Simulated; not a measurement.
Rows from a G0W0 calculation on MgCdTe2 (zincblende [001] superlattice) (P-4m2) (G0W0 on PBEsol, plane waves, PAW; PAW set soft_1; 4×4×2 mesh, 66 empty bands, screening to 36 eV, PAW set soft_1 files), in eV. Spin-orbit coupling is left out.

The structure was built from a prototype and need not be the compound's stable phase.

```tsv
row	k	band	start	Σx	Σc at the solution	Vxc
A	Γ	c2	8.462	-5.320	-3.244	-8.941
B	Γ	c1	7.222	-8.472	-3.142	-12.456
C	Γ	v1	5.803	-16.845	1.986	-14.838
```

Work out each quasiparticle level and how far it moved.

The quasiparticle equation reads E = start + Σx + Σc(E) − Vxc.

```tsv
row	E (eV)	shift (eV)
A	8.838	+0.377
B	8.065	+0.843
C	5.782	−0.021
```

Limits: not at the basis limit; no spin-orbit coupling; coarse k mesh.

Run time: 27 s on 4 threads of Arm Neoverse V1, shared host (G0W0, PBEsol, MgCdTe2, 4 atoms, k-mesh 4×4×2, cutoff 420 eV, 66 empty bands, screening cutoff 36 eV, contour deformation).

[Paths, hosts, dates, memory and timing lines, banners, echoed tables and standing remarks are left out of the program output.]

[Logs are printed without paths, hosts, clocks, repeated set-up lines and the standing remarks that a program may print on its own settings, such as how far it seeks lower states.]

[Runs of the session that timed out or met a known fault of the program may be left out.]

[Cells called generated may have been cut or substituted from an entry of the Crystallography Open Database or the Materials Project.]

[Hosts, paths, dates, database ids (printed as entryN), source tags and the programs' standing remarks are cut or masked in the printed files.]
